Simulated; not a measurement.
## Grüneisen parameters and expansion of BiB (hypothetical, F-43m)

Aim: how the vibrations of BiB (hypothetical) shift with volume, and the expansion that follows. The crystal structure is hypothetical: it was made by swapping elements on a known structure type.

Method: DFT PBE, scalar-relativistic, plane waves, PAW.

### Step 1. The structure

It takes space group F-43m (No. 216, cubic). The conventional cell has a = 5.767 Å, b = 5.767 Å, c = 5.767 Å, α = 90.00°, β = 90.00°, γ = 90.00°. Nearest to B lie 4 Bi at 2.50 Å. Nearest to Bi lie 4 B at 2.50 Å. Farther neighbours are not listed.

### Step 2. A first coarse run

Before spending time, one coarse run tells the gap and the pressure of the starting cell.

Input file input.yaml:

```yaml
crystal:
  lattice:
    - [0.0, 2.88366, 2.88366]
    - [2.88366, 0.0, 2.88366]
    - [2.88366, 2.88366, 0.0]
  atoms:
    - { symbol: B, position: [0.0, 0.0, 0.0] }
    - { symbol: Bi, position: [0.25, 0.25, 0.25] }
kpoints:
  mp_grid: { grid: [6, 6, 6] }
hamiltonian:
  xc: pbe
scf:
  occupations: { method: gaussian, width: 0.1 }
output:
  forces: true
  stress: true
  eigenvalues: true
```

Run with:

```bash
dft run input.yaml --threads 4 --pin off --max-ram 8192MiB --backend cpu --events-out ev --progress --plain --runs-dir out
```

Numbers of over 12 decimals in the logs are rounded to 6 here.

Log:

```text
Engine: dft, aarch64-unknown-linux-gnu
Pseudopotentials: kind: paw
Pseudopotential: B, paw, valence charge 3, recommended cutoff 420 eV (normal), B.paw
Pseudopotential: Bi, paw, valence charge 15, recommended cutoff 420 eV (normal), Bi.paw
Functional definition: PBE
  parameter kappa = 0.804
  parameter beta = 0.066725
  exchange = pbe_x(kappa = kappa, mu = beta*pi^2/3)
  correlation = pbe_c(beta = beta)
Crystal: 2 atoms, lattice volume = 47.958 Å³
Basis set: ecut = 420 eV, 941 PW (Γ), exchange–correlation on 60×60×60 points (8 copies of the dense FFT grid, shifted against one another)
Bands: 13, of which v1, the nominal top of the filled ones, is band 9 counted from 1 (8 counted from 0)
Symmetry: 24 space group operations
Space group: F-43m (ITA 216), of the structure as read, at distance tolerance 3.6e-5 Å
k-points: 16 of 216 (time reversal used)
Non-local potential: B, projectors of the file, l = 0: 2, l = 1: 2, l = 2: 1
Non-local potential: Bi, projectors of the file, l = 0: 2, l = 1: 2, l = 2: 2, l = 3: 2
PAW form: soft (Blöchl's): semilocal exchange-correlation on the pseudo side does not see the compensation charge
PAW one-centre angular grid: B, 110 points (default); XC on 64 Gauss nodes
PAW one-centre angular grid: Bi, 590 points (default); XC on 64 Gauss nodes
Initial density: superposition of atomic densities (neutral atoms: chi_scale 0, normalization atom), corrected by the library's trained network
Initial wavefunctions: pseudopotential atomic-orbital guess
Functional: x = pbe(κ = 0.804, μ = 0.219515), c = pbe(β = 0.066725)
SCF iter   1: F=—  HF=-12550.700486 eV  |F-HF|=—  |Δ(HF+E_count)|=         —  Δρ=1.23e-3  dr2=8.90e-4  ethr=1.77e-3  ⟨swp⟩=5.5  Hψ=1115  notcnv=0
preconditioner: auto → none  [insulator: Δε(μ)=0.415 eV  Ē_g=18.971 eV  σ=0.100 eV  W_gap=0.60  n_scr=14 (ndim 8)  ℏωp=22.7 eV  f_vac=0.017  D(μ)=0.30/eV (n_scr^D=0)  ε∞_Penn≈2.4]
SCF iter   2: F=—  HF=-12550.699975 eV  |F-HF|=—  |Δ(HF+E_count)|=   5.11e-4  Δρ=7.58e-4  dr2=4.33e-4  ethr=4.95e-6  ⟨swp⟩=2.1  Hψ=479  notcnv=0
SCF iter   3: F=—  HF=-12550.700012 eV  |F-HF|=—  |Δ(HF+E_count)|=   3.70e-5  Δρ=3.57e-4  dr2=5.77e-5  ethr=2.41e-6  ⟨swp⟩=2.6  Hψ=314  notcnv=0
SCF iter   4: F=—  HF=-12550.700159 eV  |F-HF|=—  |Δ(HF+E_count)|=   1.47e-4  Δρ=1.40e-4  dr2=1.28e-5  ethr=3.21e-7  ⟨swp⟩=2.6  Hψ=338  notcnv=0
SCF iter   5: F=—  HF=-12550.700157 eV  |F-HF|=—  |Δ(HF+E_count)|=   1.53e-6  Δρ=6.32e-5  dr2=3.15e-6  ethr=7.09e-8  ⟨swp⟩=2.2  Hψ=343  notcnv=0
SCF iter   6: F=-12550.700157 eV  HF=-12550.700157 eV  |F-HF|=1.56e-8  |Δ(HF+E_count)|=   7.99e-7  Δρ=6.39e-6  dr2=2.80e-8  ethr=5.56e-10  ⟨swp⟩=4.6  Hψ=1128  notcnv=0
SCF 1 converged in 6 iterations: F = -12550.700157 eV  dr2 = 2.80e-8
  greatest PAW one-centre occupation: 0.987 electrons in one spin orbital (limit 2), on the Bi atom at site 1 (counted from 0), in its partial waves of l = 2
SCF converged after 6 iterations
Free energy (F): -12550.700157 eV
Harris-Foulkes:  -12550.700157 eV  (|F-HF|=1.56e-8)
Internal energy: -12550.698689 eV  (E = F + TS)
E sigma→0 (E₀):  -12550.699423 eV
Entropy (-TS):   -0.001468 eV (-0.734 meV/atom)
Fermi energy:    8.362009 eV
--- Per-component energies (eV) ---
  E_band       = -121.326539
  E_kinetic    = 342.896721
  E_local      = -1659.369693  (includes V_loc(G=0)·N_el)
  E_nonlocal   = 572.464406
  E_hartree    = 545.291700
  E_xc         = -179.213584
  E_vxc        = -177.121787  (∫ρ·V_xc dr)
  E_paw        = -10743.329650  (= ΣΔE_a)
  E_vpaw       = -290.784808  (= ΣTr[D̂ρ^β])
  E_aug_tail   = -0.000451  (compensation charges beyond the density's cutoff)
  E_ewald      = -1429.438138
  E_smearing   = -0.001468  (= −TS)
  E_closure    = 0.000000  (closes the sum)
  Σ components = -12550.700157   (vs F -12550.700157, Δ=0.00e0)
--- Forces (eV/Å), atoms counted from 1 ---
  atom   1  B      0.00000000    -0.00000000    -0.00000000
  atom   2  Bi    -0.00000000    -0.00000000     0.00000000
  max |Σ_I F_I| component: 2.04e-16 eV/Å
--- Stress (GPa, compression-positive) ---
       -6.922901      -0.000000      -0.000000
       -0.000000      -6.922901       0.000000
       -0.000000       0.000000      -6.922901
  P = ⅓ Tr σ = -6.9229 GPa (-69.229 kbar)
--- Band table (eV; the first three rows and the last of 16) ---
  k-point 0: bands = [... 5 lower, -4.6082, 7.6541, 8.4474, 8.4474, 8.4474, 11.0483, 11.0483, 11.0483]
  k-point 1: bands = [... 5 lower, -4.3163, 5.3622, 7.9673, 7.9673, 8.9071, 11.6377, 11.6377, 11.8970]
  k-point 2: bands = [... 5 lower, -3.5550, 2.7758, 7.3331, 7.3331, 8.5445, 12.2484, 12.2484, 13.6377]
  k-point 15: bands = [... 5 lower, -2.2601, 1.4475, 4.8434, 5.0931, 10.7572, 11.0366, 14.1310, 14.8154]
```

Run time: 0.41 s. Hardware: 4 threads of Arm Neoverse V2, shared host; peak memory 0.29 GiB; 1.1 s of CPU time.

Numbers from this step:

| Quantity | Value |
| --- | --- |
| pressure | -6.923 GPa |
| volume per atom | 23.98 Å³ |
| gap on the k-mesh | 0 eV |

The start is under -6.9 GPa at this level and looks like a metal on this mesh.

### Step 3. Relaxation

Phonons are second derivatives about a minimum, so cell and atoms are relaxed first, inside the symmetry of the start.

Edit input.yaml of step 2 so:

```diff
@@ -9,3 +9,3 @@
 kpoints:
-  mp_grid: { grid: [6, 6, 6] }
+  mp_grid: { grid: [12, 12, 12] }
 hamiltonian:
@@ -18 +18,6 @@
   eigenvalues: true
+relax:
+  adjacent_minimum: "off"
+  f_tol: 0.005
+  max_steps: 80
+  cell: { stress_tol: 0.05 }
```

Log:

```text
[...]
Crystal: 2 atoms, lattice volume = 47.958 Å³
Basis set: ecut = 420 eV, 941 PW (Γ), exchange–correlation on 60×60×60 points (8 copies of the dense FFT grid, shifted against one another)
Bands: 13, of which v1, the nominal top of the filled ones, is band 9 counted from 1 (8 counted from 0)
Symmetry: 24 space group operations
[...]
k-points: 72 of 1728 (time reversal used)
[...]
SCF iter   1: F=—  HF=-12550.735062 eV  |F-HF|=—  |Δ(HF+E_count)|=         —  Δρ=1.44e-3  dr2=1.45e-3  ethr=1.77e-3  ⟨swp⟩=5.5  Hψ=4948  notcnv=0
[...]
SCF iter   6: F=-12550.734671 eV  HF=-12550.734671 eV  |F-HF|=1.29e-7  |Δ(HF+E_count)|=   2.93e-6  Δρ=7.79e-6  dr2=4.18e-8  ethr=5.56e-10  ⟨swp⟩=7.2  Hψ=4854  notcnv=0
SCF 1 converged in 6 iterations: F = -12550.734671 eV  dr2 = 4.18e-8
[...]
relax step   1: F+E_penalty+E_count = -12550.73467106 eV  Δ(F+E_penalty+E_count) = +0.000e0 eV  max|allowed force component| = 2.405e-16 eV/Å  Δτ_max = 0.0000 Å  P = -6.975 GPa  Ω = 47.958 Å³  (6 SCF iters, dr2 threshold 1.00e-7 eV, accepted)
Crystal: 2 atoms, lattice volume = 41.281 Å³
Basis set: ecut = 420 eV, 869 PW (Γ), exchange–correlation on 60×60×60 points (8 copies of the dense FFT grid, shifted against one another)
[...]
iter 1 solved again at ethr=9.30e-4 eV; its pass at ethr=3.10e-3 eV (dr2=1.67e-1 eV) is discarded
[...]
SCF iter   6: F=-12550.876763 eV  HF=-12550.876763 eV  |F-HF|=2.07e-9  |Δ(HF+E_count)|=   9.38e-7  Δρ=2.21e-6  dr2=1.68e-9  ethr=1.11e-9  ⟨swp⟩=7.3  Hψ=4985  notcnv=0
SCF 2 converged in 6 iterations: F = -12550.876763 eV  dr2 = 1.68e-9
relax step   2: F+E_penalty+E_count = -12550.87676279 eV  Δ(F+E_penalty+E_count) = -1.421e-1 eV  max|allowed force component| = 8.789e-17 eV/Å  Δτ_max = 0.0000 Å  P = +1.556 GPa  Ω = 41.281 Å³  energy of the carried Pulay correction = +2.740e-3 eV  (6 SCF iters, dr2 threshold 2.00e-7 eV, accepted)
Crystal: 2 atoms, lattice volume = 42.356 Å³
[...]
SCF iter   5: F=-12550.880068 eV  HF=-12550.880068 eV  |F-HF|=2.66e-8  |Δ(HF+E_count)|=   9.87e-7  Δρ=7.29e-6  dr2=1.29e-8  ethr=1.11e-9  ⟨swp⟩=7.0  Hψ=4964  notcnv=0
SCF 3 converged in 5 iterations: F = -12550.880068 eV  dr2 = 1.29e-8
relax step   3: F+E_penalty+E_count = -12550.88006849 eV  Δ(F+E_penalty+E_count) = -3.306e-3 eV  max|allowed force component| = 6.534e-17 eV/Å  Δτ_max = 0.0000 Å  P = -0.383 GPa  Ω = 42.356 Å³  energy of the carried Pulay correction = +2.271e-3 eV  (5 SCF iters, dr2 threshold 2.00e-7 eV, accepted)
[...]
relax step   4: F+E_penalty+E_count = -12550.88043210 eV  Δ(F+E_penalty+E_count) = -3.636e-4 eV  max|allowed force component| = 9.714e-17 eV/Å  Δτ_max = 0.0000 Å  P = -0.015 GPa  Ω = 42.139 Å³  energy of the carried Pulay correction = +2.365e-3 eV  (4 SCF iters, dr2 threshold 2.00e-7 eV, accepted)
Basis set: ecut = 420 eV, 869 PW (Γ), exchange–correlation on 54×54×54 points (8 copies of the dense FFT grid, shifted against one another)
[...]
SCF iter   6: F=-12550.878500 eV  HF=-12550.878500 eV  |F-HF|=0.00e0  |Δ(HF+E_count)|=  1.89e-10  Δρ=1.28e-7  dr2=3.05e-12  ethr=1.00e-12  ⟨swp⟩=6.8  Hψ=4631  notcnv=0
SCF 5 converged in 6 iterations: F = -12550.878500 eV  dr2 = 3.05e-12
relax step   5: F+E_penalty+E_count = -12550.87849979 eV  Δ(F+E_penalty+E_count) = +1.932e-3 eV  max|allowed force component| = 7.864e-17 eV/Å  Δτ_max = 0.0000 Å  P = -0.041 GPa  Ω = 42.139 Å³  stress off target by 4.11e-2 GPa  SCF on the basis re-selected at this cell (its energy is not comparable with the rows above)  (6 SCF iters)
basis re-selected at this cell: Δ(F+E_penalty+E_count) = +1.932e-3 eV, ΔP = -0.026 GPa vs the last step (what re-selecting the basis moved, of the pressure what is left beyond the Pulay correction that the steps carried, after the strain that the cell walked since its last selection, with what the two solves' SCF thresholds leave and, on support functions, any second-order correction that the steps lacked; it is no measure of the basis error at this ecutwfc). The dense FFT grid was sized anew with the basis: this SCF ran on 27×27×27 points, the steps before it on 30×30×30, so part of this shift can come from that change (see relax.cell in the input reference). [rest of the remark cut]
SCF converged after 6 iterations
Free energy (F): -12550.878500 eV
[...]
Internal energy: -12550.878437 eV  (E = F + TS)
E sigma→0 (E₀):  -12550.878468 eV
Entropy (-TS):   -0.000063 eV (-0.031 meV/atom)
Fermi energy:    10.370546 eV
[...]
--- Stress (GPa, compression-positive) ---
       -0.041055      -0.000000      -0.000000
       -0.000000      -0.041055       0.000000
       -0.000000       0.000000      -0.041055
  P = ⅓ Tr σ = -0.0411 GPa (-0.411 kbar)
--- Band table (eV; the first three rows and the last of 72) ---
  k-point 0: bands = [... 5 lower, -3.7025, 10.2714, 10.2714, 10.2714, 10.4201, 13.0575, 13.0575, 13.0575]
  k-point 1: bands = [... 5 lower, -3.6152, 8.9058, 10.0961, 10.0961, 11.1381, 13.2700, 13.2700, 13.2956]
  k-point 2: bands = [... 5 lower, -3.3577, 7.2486, 9.7125, 9.7125, 11.1761, 13.7255, 13.7255, 14.0415]
  k-point 71: bands = [... 5 lower, -0.7535, 2.8423, 5.8340, 6.2227, 13.5370, 14.1588, 15.2457, 16.3455]
--- Relaxed structure (4 steps of the walk, 4 accepted, 1 SCFs on fresh bases) ---
  F+E_penalty+E_count = -12550.87849979 eV   max|allowed force component| = 7.864e-17 eV/Å   (the final SCF, on the basis selected at the relaxed cell)
  cell:  # Å, volume = 42.1394 Å³
    - [0, 2.761973, 2.761973]
    - [2.761973, 0, 2.761973]
    - [2.761973, 2.761973, 0]
  atoms:
    - { symbol: B, position: [0, 0, 0] }
    - { symbol: Bi, position: [0.25, 0.25, 0.25] }
```

Run time: 5.9 s. Hardware: 4 threads; peak memory 0.39 GiB; 22 s of CPU time.

Relaxation path:

```
step  energy less that of the first step (eV)  largest force component (eV/Å)  pressure (GPa)  volume (Å³)
   1                                   0.0000                          0.0000           -6.97        47.96
   2                                  -0.1421                          0.0000            1.56        41.28
   3                                  -0.1454                          0.0000           -0.38        42.36
   4                                  -0.1458                          0.0000           -0.01        42.14
  5*                                  -0.1438                          0.0000           -0.04        42.14
```

Relaxation steps marked * repeat the geometry before them on a plane-wave basis chosen anew for their cell, so energy and pressure can jump there.

Forces are held to the 24 operations that the run works with; a distortion that breaks them can't arise in this run.

```
conventional cell, symmetrised  before  after   change
                         a (Å)   5.767  5.524   -4.2 %
                         b (Å)   5.767  5.524   -4.2 %
                         c (Å)   5.767  5.524   -4.2 %
              volume (Å³/atom)   23.98  21.07  -12.1 %
```

Final coordinates:

```
B Bi
1.0
     0.00000    2.76197    2.76197
     2.76197    0.00000    2.76197
     2.76197    2.76197    0.00000
B Bi
1 1
Direct
  0.00000 0.00000 0.00000
  0.25000 0.25000 0.25000
```

Numbers from this step:

```yaml
pressure: -0.04106 GPa
volume_per_atom: 21.07 Å³
gap_on_the_k_mesh: 0.1487 eV
```

The relaxation ends with a pressure of -0.04 GPa.

### Step 4. A second relaxation

The relaxation is run once more from where the first one ended, as the script does after a large change of volume or of the gap, with mesh and occupations reviewed.

input.yaml, the sections that differ from step 3:

```yaml
crystal:
  lattice:
    - [0.0, 2.7619726895, 2.7619726895]
    - [2.7619726895, 0.0, 2.7619726895]
    - [2.7619726895, 2.7619726895, 0.0]
  atoms:
    - { symbol: B, position: [0.0, 0.0, 0.0] }
    - { symbol: Bi, position: [0.25, 0.25, 0.25] }
scf:
  occupations: { method: gaussian, width: 0.01 }
# kpoints, hamiltonian, output, relax: as in step 3
```

Log:

```text
[...]
Crystal: 2 atoms, lattice volume = 42.139 Å³
Basis set: ecut = 420 eV, 869 PW (Γ), exchange–correlation on 54×54×54 points (8 copies of the dense FFT grid, shifted against one another)
Bands: 13, of which v1, the nominal top of the filled ones, is band 9 counted from 1 (8 counted from 0)
Symmetry: 24 space group operations
[...]
k-points: 72 of 1728 (time reversal used)
[...]
k-point 71: bands = [... 5 lower, -0.7535, 2.8423, 5.8340, 6.2227, 13.5370, 14.1588, 15.2457, 16.3455]
--- Relaxed structure (1 steps of the walk, 1 accepted, 1 SCFs on fresh bases) ---
[...]
cell:  # Å, volume = 42.1394 Å³
    - [0.0, 2.7619726895, 2.7619726895]
    - [2.7619726895, 0.0, 2.7619726895]
    - [2.7619726895, 2.7619726895, 0.0]
  atoms:
    - { symbol: B, position: [0.0, 0.0, 0.0] }
    - { symbol: Bi, position: [0.25, 0.25, 0.25] }
[key lines of the parts left out:]
SCF converged after 5 iterations
Free energy (F): -12550.878479 eV
Fermi energy:    10.346131 eV
P = ⅓ Tr σ = -0.0490 GPa (-0.490 kbar)
```

The job ended after 2.4 s (4 threads; peak memory 0.36 GiB).

Little changed from the start: no atom moved by 0.005 Å and no cell edge by 0.1 %.

This step gave:

```
pressure : -0.04903 GPa
```

### Step 5. Tight relaxation

The thresholds are tightened for a last relaxation ahead of the phonons, and where mesh or smearing change with them the cell follows.

Edit input.yaml of step 4 so:

```diff
@@ -20,4 +20,4 @@
   adjacent_minimum: "off"
-  f_tol: 0.005
-  max_steps: 80
-  cell: { stress_tol: 0.05 }
+  f_tol: 0.001
+  max_steps: 60
+  cell: { stress_tol: 0.01 }
```

Log:

```text
[...]
Crystal: 2 atoms, lattice volume = 42.139 Å³
Basis set: ecut = 420 eV, 869 PW (Γ), exchange–correlation on 54×54×54 points (8 copies of the dense FFT grid, shifted against one another)
Bands: 13, of which v1, the nominal top of the filled ones, is band 9 counted from 1 (8 counted from 0)
Symmetry: 24 space group operations
[...]
k-points: 72 of 1728 (time reversal used)
[...]
k-point 71: bands = [... 5 lower, -0.7454, 2.8497, 5.8405, 6.2296, 13.5491, 14.1690, 15.2589, 16.3568]
--- Relaxed structure (3 steps of the walk, 3 accepted, 1 SCFs on fresh bases) ---
[...]
cell:  # Å, volume = 42.1113 Å³
    - [0, 2.761359, 2.761359]
    - [2.761359, 0, 2.761359]
    - [2.761359, 2.761359, 0]
  atoms:
    - { symbol: B, position: [0, 0, 0] }
    - { symbol: Bi, position: [0.25, 0.25, 0.25] }
[key lines of the parts left out:]
SCF converged after 6 iterations
Free energy (F): -12550.878485 eV
Fermi energy:    10.358685 eV
P = ⅓ Tr σ = -0.0003 GPa (-0.003 kbar)
```

The job ended after 4.3 s (4 threads; peak memory 0.37 GiB; 16 s of CPU time).

Little changed from the start: no atom moved by 0.005 Å and no cell edge by 0.1 %.

This step gave:

- pressure: -3.35e-4 GPa
- gap on the k-mesh: 0.1537 eV
- volume per atom: 21.06 Å³

The residual pressure is -3.4e-4 GPa, small enough for phonons.

[end of part 1 of 4]

[Logs are printed without paths, hosts, clocks, repeated set-up lines and the standing remarks that a program may print on its own settings, such as how far it seeks lower states.]

[Hosts, paths, dates, database ids (printed as entryN), source tags and the programs' standing remarks are cut or masked in the printed files.]

[A step with changed settings may run another functional than the one named; its input shows which.]

[Of the runs on displaced cells, only some may be shown.]
